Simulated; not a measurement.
# What LaH3 (model cell, started as ReO3 type) distorts into

Which phase does LaH3 (model cell, started as ReO3 type) fall into along its unstable mode, and how much energy does it gain?

Main program and level: unnamed code; DFT PBE, scalar-relativistic, plane waves, PAW.

The structure was built from a prototype and need not be the compound's stable phase.

**1. Starting point**

It takes space group Pm-3m (No. 221, cubic). The conventional cell has a = 4.631 Å, b = 4.631 Å, c = 4.631 Å, α = 90.00°, β = 90.00°, γ = 90.00°. Nearest to La lie 6 H at 2.32 Å. Nearest to H lie 2 La at 2.32 Å. Farther neighbours are not listed.

Coordinates:

```cif
data_structure
_symmetry_space_group_name_H-M 'P 1'
_symmetry_Int_Tables_number 1
_cell_length_a 4.6307
_cell_length_b 4.6307
_cell_length_c 4.6307
_cell_angle_alpha 90.000
_cell_angle_beta 90.000
_cell_angle_gamma 90.000
_cell_volume 99.30
loop_
_atom_site_label
_atom_site_type_symbol
_atom_site_fract_x
_atom_site_fract_y
_atom_site_fract_z
_atom_site_occupancy
La1 La 0.00000 0.00000 0.00000 1
H2 H 0.50000 0.00000 0.00000 1
H3 H 0.00000 0.50000 0.00000 1
H4 H 0.00000 0.00000 0.50000 1
```

**2. The dispersion**

The cell comes from relaxations at this level that are not shown. Stability and thermal properties need the whole zone. Linear response on a 4×4×4 q mesh gives force constants as far as a supercell of that size would, and the tensors from the zone-centre run are typed in so that the long-range dipole term is interpolated apart.

input.yaml reads:

```yaml
crystal:
  lattice:
    - [4.6307254112, 0.0, 0.0]
    - [0.0, 4.6307254112, 0.0]
    - [0.0, 0.0, 4.6307254112]
  atoms:
    - { symbol: La, position: [0.0, 0.0, 0.0] }
    - { symbol: H, position: [0.5, 0.0, 0.0] }
    - { symbol: H, position: [0.0, 0.5, 0.0] }
    - { symbol: H, position: [0.0, 0.0, 0.5] }
kpoints:
  mp_grid: { grid: [8, 8, 8] }
hamiltonian:
  xc: pbe
scf:
  occupations: { method: fixed }
output:
  eigenvalues: true
phonons:
  method: dfpt
  qmesh: [4, 4, 4]
  temperatures: { t_max: 1000, t_step: 50 }
  qpath:
    path:
      - [[0.0, 0.0, 0.0], [0.0, 0.5, 0.0], [0.5, 0.5, 0.0], [0.0, 0.0, 0.0], [0.5, 0.5, 0.5], [0.0, 0.5, 0.0]]
      - [[0.5, 0.5, 0.5], [0.5, 0.5, 0.0]]
    npoints: 10
  non_analytic_term:
    high_frequency_dielectric_tensor: [[3.1192, 0.0, 0.0], [0.0, 3.1192, 0.0], [0.0, 0.0, 3.1192]]
    born_effective_charges:
      - { species: La, tensor: [[3.2115, 0.0, 0.0], [0.0, 3.2115, 0.0], [0.0, 0.0, 3.2115]] }
      - { species: H, tensor: [[-1.8968, 0.0, 0.0], [0.0, -0.6573, 0.0], [0.0, 0.0, -0.6573]] }
      - { species: H, tensor: [[-0.6573, 0.0, 0.0], [0.0, -1.8968, 0.0], [0.0, 0.0, -0.6573]] }
      - { species: H, tensor: [[-0.6573, 0.0, 0.0], [0.0, -0.6573, 0.0], [0.0, 0.0, -1.8968]] }
    source: "zone-centre run at this cell"
```

The run is started by

```bash
$ dft run input.yaml --threads 4 --pin off --max-ram 7168MiB --backend cpu --events-out ev --progress --plain --runs-dir out
```

Numbers of over 12 decimals in the logs are rounded to 6 here.

Log:

```text
Engine: dft, aarch64-unknown-linux-gnu
Pseudopotentials: kind: paw
Pseudopotential: La, paw, valence charge 11, recommended cutoff 420 eV (normal), La.paw
Pseudopotential: H, paw, valence charge 1, recommended cutoff 420 eV (normal), H.paw
Functional definition: PBE
  parameter kappa = 0.804
  parameter beta = 0.066725
  exchange = pbe_x(kappa = kappa, mu = beta*pi^2/3)
  correlation = pbe_c(beta = beta)
Crystal: 4 atoms, lattice volume = 99.300 Å³
Basis set: ecut = 420 eV, 1935 PW (Γ), exchange–correlation on 64×64×64 points (8 copies of the dense FFT grid, shifted against one another)
Bands: 11, of which v1, the nominal top of the filled ones, is band 7 counted from 1 (6 counted from 0)
Symmetry: 48 space group operations
k-points: 35 of 512
Non-local potential: La, projectors of the file, l = 0: 3, l = 1: 2, l = 2: 2, l = 3: 3
Non-local potential: H, projectors of the file, l = 0: 2, l = 1: 1
PAW form: soft (Blöchl's): semilocal exchange-correlation on the pseudo side does not see the compensation charge
PAW one-centre angular grid: La, 590 points (default); XC on 64 Gauss nodes
PAW one-centre angular grid: H, 110 points (default); XC on 64 Gauss nodes
Initial density: superposition of atomic densities (neutral atoms: chi_scale 0, normalization atom), corrected by the library's trained network
Initial wavefunctions: pseudopotential atomic-orbital guess
Functional: x = pbe(κ = 0.804, μ = 0.219515), c = pbe(β = 0.066725)
SCF iter   1: F=—  HF=-6298.239730 eV  |F-HF|=—  |Δ(HF+E_count)|=         —  Δρ=7.32e-3  dr2=6.16e-2  ethr=1.77e-3  ⟨swp⟩=3.1  Hψ=1838  notcnv=0  defer=2
preconditioner: auto → Resta (q_TF=auto, 1.968 Å⁻¹)  ε∞=5.1  [insulator: Δε(μ)=2.283 eV  Ē_g=4.520 eV  n_scr=18 (ndim 8)  ℏωp=9.1 eV  f_vac=0.145  ε∞_Penn≈5.1  vacuum switching on, ρ_ref=1.5e-3 e/Å³]
SCF iter   2: F=—  HF=-6298.223978 eV  |F-HF|=—  |Δ(HF+E_count)|=   1.58e-2  Δρ=2.84e-3  dr2=1.20e-2  ethr=4.40e-4  ⟨swp⟩=3.8  Hψ=1022  notcnv=0  defer=31
SCF iter   3: F=—  HF=-6298.222455 eV  |F-HF|=—  |Δ(HF+E_count)|=   1.52e-3  Δρ=8.46e-4  dr2=2.02e-3  ethr=8.54e-5  ⟨swp⟩=2.5  Hψ=598  notcnv=0  defer=46
SCF iter   4: F=—  HF=-6298.222664 eV  |F-HF|=—  |Δ(HF+E_count)|=   2.08e-4  Δρ=1.99e-4  dr2=7.90e-5  ethr=1.45e-5  ⟨swp⟩=2.7  Hψ=624  notcnv=0  defer=55
SCF iter   5: F=—  HF=-6298.222817 eV  |F-HF|=—  |Δ(HF+E_count)|=   1.54e-4  Δρ=6.40e-5  dr2=5.81e-6  ethr=5.64e-7  ⟨swp⟩=2.3  Hψ=654  notcnv=0  defer=56
SCF iter   6: F=—  HF=-6298.222834 eV  |F-HF|=—  |Δ(HF+E_count)|=   1.62e-5  Δρ=1.17e-5  dr2=2.56e-7  ethr=4.15e-8  ⟨swp⟩=2.5  Hψ=641  notcnv=0  defer=20
SCF iter   7: F=—  HF=-6298.222835 eV  |F-HF|=—  |Δ(HF+E_count)|=   1.16e-6  Δρ=2.93e-6  dr2=9.71e-9  ethr=1.83e-9  ⟨swp⟩=2.0  Hψ=497  notcnv=0  defer=1
SCF iter   8: F=—  HF=-6298.222835 eV  |F-HF|=—  |Δ(HF+E_count)|=   6.75e-8  Δρ=4.34e-7  dr2=2.35e-10  ethr=6.93e-11  ⟨swp⟩=2.0  Hψ=534  notcnv=0  defer=1
SCF iter   9: F=-6298.222835 eV  HF=-6298.222835 eV  |F-HF|=5.64e-11  |Δ(HF+E_count)|=   2.01e-9  Δρ=8.29e-8  dr2=5.71e-12  ethr=1.00e-12  ⟨swp⟩=5.6  Hψ=2469  notcnv=0
SCF 1 converged in 9 iterations: F = -6298.222835 eV  dr2 = 5.71e-12
  greatest PAW one-centre occupation: 0.973 electrons in one spin orbital (limit 2), on the La atom at site 0 (counted from 0), in its partial waves of l = 0
NSCF: frozen V_eff on 35 k-points
NSCF: frozen V_eff on 125 k-points
DFPT response loops at q = (0, 0, 0) (fractional): preconditioner auto → none (the input reference at scf.mixing.eps_inf says where Resta's filter doesn't serve); β = 0.50; Broyden in place of MSR1
NSCF: frozen V_eff on 400 k-points
DFPT response loops at q = (0, 0, 0.25) (fractional): mixed as the last ones told, above
NSCF: frozen V_eff on 250 k-points
DFPT response loops at q = (0, 0, -0.5) (fractional): mixed as the last ones told, above
NSCF: frozen V_eff on 640 k-points
DFPT response loops at q = (0, 0.25, 0.25) (fractional): mixed as the last ones told, above
NSCF: frozen V_eff on 400 k-points
DFPT response loops at q = (0, 0.25, -0.5) (fractional): mixed as the last ones told, above
NSCF: frozen V_eff on 250 k-points
DFPT response loops at q = (0, -0.5, -0.5) (fractional): mixed as the last ones told, above
NSCF: frozen V_eff on 1024 k-points
DFPT response loops at q = (0.25, 0.25, 0.25) (fractional): mixed as the last ones told, above
NSCF: frozen V_eff on 640 k-points
DFPT response loops at q = (0.25, 0.25, -0.5) (fractional): mixed as the last ones told, above
NSCF: frozen V_eff on 400 k-points
DFPT response loops at q = (0.25, -0.5, -0.5) (fractional): mixed as the last ones told, above
NSCF: frozen V_eff on 250 k-points
DFPT response loops at q = (-0.5, -0.5, -0.5) (fractional): mixed as the last ones told, above
SCF converged after 9 iterations
Free energy (F): -6298.222835 eV
Harris-Foulkes:  -6298.222835 eV  (|F-HF|=5.64e-11)
Internal energy: -6298.222835 eV  (E = F + TS)
E sigma→0 (E₀):  -6298.222835 eV
Fermi energy:    0.765090 eV
--- Per-component energies (eV) ---
  E_band       = -150.419345
  E_kinetic    = 229.224186
  E_local      = -731.428249  (includes V_loc(G=0)·N_el)
  E_nonlocal   = 101.055828
  E_hartree    = 248.618743
  E_xc         = -164.527509
  E_vxc        = -179.675630  (∫ρ·V_xc dr)
  E_paw        = -5418.868563  (= ΣΔE_a)
  E_vpaw       = -66.829240  (= ΣTr[D̂ρ^β])
  E_aug_tail   = -0.003717  (compensation charges beyond the density's cutoff)
  E_ewald      = -562.293553
  E_smearing   = -0.000000  (= −TS)
  E_closure    = 0.000000  (closes the sum)
  Σ components = -6298.222835   (vs F -6298.222835, Δ=0.00e0)
--- Band table (eV; the first three rows and the last of 35) ---
  k-point 0: bands = [... 3 lower, -14.3197, -1.8632, -1.2082, -1.2082, 3.9834, 3.9834, 3.9834, 4.0046]
  k-point 1: bands = [... 3 lower, -14.3185, -1.7712, -1.1973, -1.0607, 3.9757, 3.9858, 3.9871, 3.9871]
  k-point 2: bands = [... 3 lower, -14.3157, -1.6185, -1.1705, -0.5729, 3.9364, 3.9564, 3.9932, 3.9932]
  k-point 34: bands = [... 3 lower, -14.4902, 0.7651, 0.7651, 0.7651, 3.3175, 3.3175, 3.3175, 3.9511]
--- Phonons (Γ-DFPT): 3 representative perturbations + reference (Σ response iterations 9) ---
  ASR residual: 1.078e-4 → 0.000e0 eV/Å²; symmetrization residual: 1.083e-7 eV/Å²
  ASR residual per site (eV/Å²): 1.08e-4 1.49e-5 1.49e-5 1.49e-5
  Γ frequencies (cm⁻¹): -254.33 -254.33 -254.33 0.00 0.00 0.00 46.31 46.31 46.31 1140.25 1140.25 1140.25
--- Phonons (arbitrary-q DFPT): 10 irreducible q on the 4×4×4 mesh ---
  q = [0.0000, 0.0000, 0.0000] (star 1, of the zone-centre solve; hermiticity 4.53e-8, symmetrization 1.58e-12): -254.33 -254.33 -254.33 -0.00 0.00 0.00 46.31 46.31 46.31 1140.25 1140.25 1140.25
  q = [0.0000, 0.0000, 0.2500] (star 6, 7 solved perturbations in 1240 linear systems a pass and spin channel, the states on 200 of 512 k-point pairs; hermiticity 2.96e-8, symmetrization 1.66e-13): -204.23 -204.23 -189.46 -20.21 -20.21 79.09 224.70 224.70 403.22 1139.84 1139.84 1429.23
  q = [0.0000, 0.0000, -0.5000] (star 3, 7 solved perturbations in 775 linear systems a pass and spin channel, the states on 125 of 512 k-point pairs; hermiticity 2.73e-8, symmetrization 6.38e-10): -200.16 -200.16 -92.74 -28.21 -28.21 104.92 338.60 338.60 456.46 1139.42 1139.42 1470.03
  q = [0.0000, 0.2500, 0.2500] (star 12, 7 solved perturbations in 1960 linear systems a pass and spin channel, the states on 320 of 512 k-point pairs; hermiticity 4.23e-8, symmetrization 1.73e-14): -163.27 -29.14 49.23 79.02 154.37 157.65 200.97 237.03 480.61 1139.47 1254.51 1448.08
  q = [0.0000, 0.2500, -0.5000] (star 12, 12 solved perturbations on 200 of 512 k-point pairs; hermiticity 2.85e-8, symmetrization 1.09e-8): -43.80 -35.97 35.85 106.40 148.16 191.42 292.91 333.31 533.14 1139.09 1281.25 1482.53
  q = [0.0000, -0.5000, -0.5000] (star 3, 7 solved perturbations in 775 linear systems a pass and spin channel, the states on 125 of 512 k-point pairs; hermiticity 1.43e-8, symmetrization 5.11e-9): -40.24 92.48 92.48 136.80 259.61 259.61 327.94 327.94 581.88 1138.76 1340.81 1505.29
  q = [0.2500, 0.2500, 0.2500] (star 8, 3 solved perturbations in 1088 linear systems a pass and spin channel, the states on 512 of 512 k-point pairs; hermiticity 2.81e-8, symmetrization 4.43e-14): -148.79 12.80 12.80 88.25 88.25 91.66 382.44 382.44 493.80 1254.34 1254.34 1465.80
  q = [0.2500, 0.2500, -0.5000] (star 12, 7 solved perturbations in 1960 linear systems a pass and spin channel, the states on 320 of 512 k-point pairs; hermiticity 3.13e-8, symmetrization 3.22e-9): -88.99 14.25 84.52 87.04 107.01 182.46 398.87 464.19 533.56 1254.18 1295.80 1495.48
  q = [0.2500, -0.5000, -0.5000] (star 6, 7 solved perturbations in 1240 linear systems a pass and spin channel, the states on 200 of 512 k-point pairs; hermiticity 2.03e-8, symmetrization 1.33e-9): 82.64 90.56 90.56 133.40 142.98 142.98 480.93 480.93 566.29 1270.79 1340.73 1516.71
  q = [-0.5000, -0.5000, -0.5000] (star 1, 3 solved perturbations in 275 linear systems a pass and spin channel, the states on 125 of 512 k-point pairs; hermiticity 7.76e-9, symmetrization 3.87e-9): 121.10 121.10 121.10 129.91 129.91 129.91 550.23 550.23 550.23 1340.65 1340.65 1534.21
  sum rule: each row above includes the acoustic sum rule's correction from the zone centre's row sums; it moved no ω² by more than (2.00 cm⁻¹)²
  mesh force constants: q→R imaginary residual 4.02e-43; ASR residual 1.078e-4 → 0.000e0 eV/Å²; symmetrization residual 5.329e-15 eV/Å²
  interpolated dispersion: 63 rows × 12 modes
  density of states and harmonic sums: on the 16×16×16 q-mesh, interpolated from the force constants of a 4×4×4 supercell (with the dipole–dipole term of supplied tensors)
  largest difference from the sums on the solved wave vectors: F 1.02e-2 eV, S 1.62e-5 and C_V 6.70e-6 eV/K
  zero-point energy: 0.342837 eV/cell   skipped modes (ω ≤ 0): 325, of them read as no rigid motion or as one in doubt: 322 (1.875e0 modes/cell left out, lowest -254.33 cm⁻¹)   left out of the sums: 1.56e-1 of the cell's modes: C_V's classical limit lies that fraction below 3 k_B per atom; for a crystal, a wire or a layer, F and S can be off by more, and a phonons.interpolated_qmesh denser along its periods is the remedy for the sampling
```

Run time: 3.6 min. Hardware: 4 threads of Arm Neoverse V2, shared host; peak memory 1.5 GiB; 14 min of CPU time.

Numbers from this step:

- gap on the k-mesh: 2.199 eV
- volume per atom: 24.82 Å³
- sum-rule residual before enforcement: 1.08e-4 eV/Å²
- lowest frequency on the path: -254.3 cm⁻¹
- point group: m-3m
- highest frequency on the path or at a solved wavevector: 1534 cm⁻¹
- highest optical mode at the zone centre (no LO-TO term): 1140 cm⁻¹
- lowest optical zone-centre mode: -254.3 cm⁻¹
- lowest mode on the q mesh (acoustic modes at Γ apart): -254.3 cm⁻¹

Frequencies (cm⁻¹) solved at each irreducible wavevector; negative means imaginary. Frequencies by wavevector, by row:

| q in reciprocal lattice units | star | mode 1 | mode 2 | mode 3 | mode 4 | mode 10 | mode 11 | mode 12 |
| --- | --- | --- | --- | --- | --- | --- | --- | --- |
| 0 0 0 | 1 | -254.3 | -254.3 | -254.3 | 0 | 1140 | 1140 | 1140 |
| 0 0 0.25 | 6 | -204.2 | -204.2 | -189.5 | -20.2 | 1140 | 1140 | 1429 |
| 0 0 -0.5 | 3 | -200.2 | -200.2 | -92.7 | -28.2 | 1139 | 1139 | 1470 |
| 0 0.25 0.25 | 12 | -163.3 | -29.1 | 49.2 | 79 | 1140 | 1254 | 1448 |
| 0 0.25 -0.5 | 12 | -43.8 | -36 | 35.9 | 106.4 | 1139 | 1281 | 1482 |
| 0 -0.5 -0.5 | 3 | -40.2 | 92.5 | 92.5 | 136.8 | 1139 | 1341 | 1505 |
| 0.25 0.25 0.25 | 8 | -148.8 | 12.8 | 12.8 | 88.2 | 1254 | 1254 | 1466 |
| 0.25 0.25 -0.5 | 12 | -89 | 14.2 | 84.5 | 87 | 1254 | 1296 | 1496 |
| 0.25 -0.5 -0.5 | 6 | 82.6 | 90.6 | 90.6 | 133.4 | 1271 | 1341 | 1517 |
| -0.5 -0.5 -0.5 | 1 | 121.1 | 121.1 | 121.1 | 129.9 | 1341 | 1341 | 1534 |

Interpolated from a 4×4×4 q mesh, with the LO-TO term (at Γ the limit along the path; where Γ stands inside the path, tables give the limit on arrival). The phonon branches at the labelled points (cm⁻¹):

| point | branch 1 | branch 2 | branch 3 | branch 4 | branch 9 | branch 10 | branch 11 | branch 12 |
| --- | --- | --- | --- | --- | --- | --- | --- | --- |
| Γ | -254 | -254 | -254 | 0 | 321 | 1140 | 1140 | 1384 |
| halfway | -204 | -204 | -190 | -20 | 403 | 1140 | 1140 | 1429 |
| X | -200 | -200 | -93 | -28 | 456 | 1139 | 1139 | 1470 |
| halfway | -44 | -36 | 36 | 106 | 533 | 1139 | 1281 | 1482 |
| M | -40 | 92 | 92 | 137 | 582 | 1139 | 1341 | 1505 |
| halfway | -163 | -29 | 49 | 79 | 481 | 1140 | 1254 | 1448 |
| Γ | -254 | -254 | -254 | 0 | 321 | 1140 | 1140 | 1384 |
| halfway | -149 | 13 | 13 | 88 | 494 | 1254 | 1254 | 1466 |
| R | 121 | 121 | 121 | 130 | 550 | 1341 | 1341 | 1534 |
| halfway | -89 | 14 | 84 | 87 | 534 | 1254 | 1296 | 1496 |
| X | -200 | -200 | -93 | -28 | 456 | 1139 | 1139 | 1470 |
| jump to R | 121 | 121 | 121 | 130 | 550 | 1341 | 1341 | 1534 |
| halfway | 83 | 91 | 91 | 133 | 566 | 1271 | 1341 | 1517 |
| M | -40 | 92 | 92 | 137 | 582 | 1139 | 1341 | 1505 |

Symmetry leaves 10 wavevectors to solve. The lowest mode among them, the acoustic zeros apart, lies at Γ and is imaginary, 254.3i cm⁻¹, so the energy falls along it.

**3. The mode frozen in, largest atomic shift 0 Å**

The mode followed lies at q = (0, 0, -0.5) with frequency 200.2i cm⁻¹ and is 2-fold degenerate, one of the unstable modes though not the softest. At small amplitude the distorted cell has space group no. 63 by a symmetry search on the positions. The undistorted cell that holds it gives the zero of energy on the same k mesh.

System of this step: LaH3 (model cell, started as ReO3 type). Symmetry: Pm-3m, No. 221, cubic system. The conventional cell has a = 4.631 Å, b = 4.631 Å, c = 4.631 Å, α = 90.00°, β = 90.00°, γ = 90.00°. La has 6 H at 2.32 Å nearest. H has 2 La at 2.32 Å nearest. Nearest to H lie 2 La at 2.32 Å. Farther neighbours are not listed.

input.yaml reads:

```yaml
crystal:
  lattice:
    - [4.6307254112, 0.0, 0.0]
    - [0.0, 4.6307254112, 0.0]
    - [0.0, 0.0, 9.2614508224]
  atoms:
    - { symbol: La, position: [0.0, 0.0, 0.0] }
    - { symbol: La, position: [0.0, 0.0, 0.5] }
    - { symbol: H, position: [0.5, 0.0, 0.0] }
    - { symbol: H, position: [0.5, 0.0, 0.5] }
    - { symbol: H, position: [0.0, 0.5, 0.0] }
    - { symbol: H, position: [0.0, 0.5, 0.5] }
    - { symbol: H, position: [0.0, 0.0, 0.25] }
    - { symbol: H, position: [0.0, 0.0, 0.75] }
kpoints:
  mp_grid: { grid: [6, 6, 4] }
hamiltonian:
  xc: pbe
scf:
  occupations: { method: gaussian, width: 0.02 }
output:
  forces: true
  stress: true
  eigenvalues: true
```

Log:

```text
[...]
Crystal: 8 atoms, lattice volume = 198.599 Å³
Basis set: ecut = 420 eV, 3871 PW (Γ), exchange–correlation on 64×64×128 points (8 copies of the dense FFT grid, shifted against one another)
Bands: 22, of which v1, the nominal top of the filled ones, is band 14 counted from 1 (13 counted from 0)
Symmetry: 32 space group operations
[...]
k-points: 30 of 144
[...]
k-point 0: bands = [... 10 lower, -1.2081, -1.2081, -1.1316, 0.4532, 3.8708, 3.9280, 3.9841, 3.9841, ... 4 higher]
  k-point 1: bands = [... 10 lower, -1.1972, -1.1430, -1.0606, 0.1007, 3.8865, 3.9367, 3.9764, 3.9864, ... 4 higher]
  k-point 2: bands = [... 10 lower, -1.1704, -1.1704, -0.5728, -0.5728, 3.9370, 3.9370, 3.9570, 3.9570, ... 4 higher]
  k-point 29: bands = [... 10 lower, 0.6937, 0.6937, 0.6937, 0.6937, 3.1239, 3.1239, 3.7183, 3.7183, ... 4 higher]
[key lines of the parts left out:]
SCF converged after 7 iterations
Free energy (F): -12596.445173 eV
Fermi energy:    1.864413 eV
P = ⅓ Tr σ = -0.0026 GPa (-0.026 kbar)
```

It took 1.7 s on 4 threads; peak memory 0.52 GiB; 6.3 s of CPU time.

This step gave:

| Quantity | Value |
| --- | --- |
| pressure | -0.002575 GPa |
| gap on the k-mesh | 2.198 eV |
| energy from the undistorted cell | 0 meV/atom |

At this level the gap is 2.20 eV on the k-mesh of the self-consistent run, which can miss the band edges.

**4. The mode frozen in, largest atomic shift 0.22 Å**

The atoms are moved along the unstable eigenvector, the largest shift by 0.22 Å, with the cell fixed.

input.yaml, the sections that differ from step 3:

```yaml
crystal:
  lattice:
    - [4.6307254112, 0.0, 0.0]
    - [0.0, 4.6307254112, 0.0]
    - [0.0, 0.0, 9.2614508224]
  atoms:
    - { symbol: La, position: [-0.0001839342, -0.0001839342, 0.0] }
    - { symbol: La, position: [0.0001839342, 0.0001839342, 0.5] }
    - { symbol: H, position: [0.5003266254, 0.0475076324, 0.0] }
    - { symbol: H, position: [0.4996733746, -0.0475076324, 0.5] }
    - { symbol: H, position: [0.0475076324, 0.5003266254, 0.0] }
    - { symbol: H, position: [-0.0475076324, 0.4996733746, 0.5] }
    - { symbol: H, position: [0.0, 0.0, 0.25] }
    - { symbol: H, position: [0.0, 0.0, 0.75] }
# kpoints, hamiltonian, scf, output: as in step 3
```

Log:

```text
[...]
Crystal: 8 atoms, lattice volume = 198.599 Å³
Basis set: ecut = 420 eV, 3871 PW (Γ), exchange–correlation on 64×64×128 points (8 copies of the dense FFT grid, shifted against one another)
Bands: 22, of which v1, the nominal top of the filled ones, is band 14 counted from 1 (13 counted from 0)
Symmetry: 8 space group operations
[...]
k-points: 39 of 144
[...]
k-point 0: bands = [... 10 lower, -1.2118, -1.1026, -1.0255, 0.4419, 3.8419, 3.8937, 3.9448, 3.9483, ... 4 higher]
  k-point 1: bands = [... 10 lower, -1.0915, -1.0665, -1.0371, 0.0899, 3.8547, 3.9021, 3.9405, 3.9457, ... 4 higher]
  k-point 2: bands = [... 10 lower, -1.0646, -1.0646, -0.5821, -0.5821, 3.9006, 3.9006, 3.9217, 3.9217, ... 4 higher]
  k-point 38: bands = [... 10 lower, 0.5358, 0.5358, 0.7492, 0.7492, 3.2505, 3.2505, 3.7038, 3.7038, ... 4 higher]
[key lines of the parts left out:]
SCF converged after 7 iterations
Free energy (F): -12596.452430 eV
Fermi energy:    1.889366 eV
P = ⅓ Tr σ = -0.3398 GPa (-3.398 kbar)
```

Wall time 2.3 s (4 threads); peak memory 0.54 GiB.

Numbers from this step:

- pressure: -0.3398 GPa
- gap on the k-mesh: 2.135 eV
- energy from the undistorted cell: -0.907 meV/atom

The energy, extrapolated to zero smearing, is -0.91 meV/atom against the undistorted cell.

The run ends at a pressure of -0.34 GPa, with forces up to 0.016 eV/Å.

(Part 1 of 3 ends here.)

[Logs are printed without paths, hosts, clocks, repeated set-up lines and the standing remarks that a program may print on its own settings, such as how far it seeks lower states.]

[Hosts, paths, dates, database ids (printed as entryN), source tags and the programs' standing remarks are cut or masked in the printed files.]
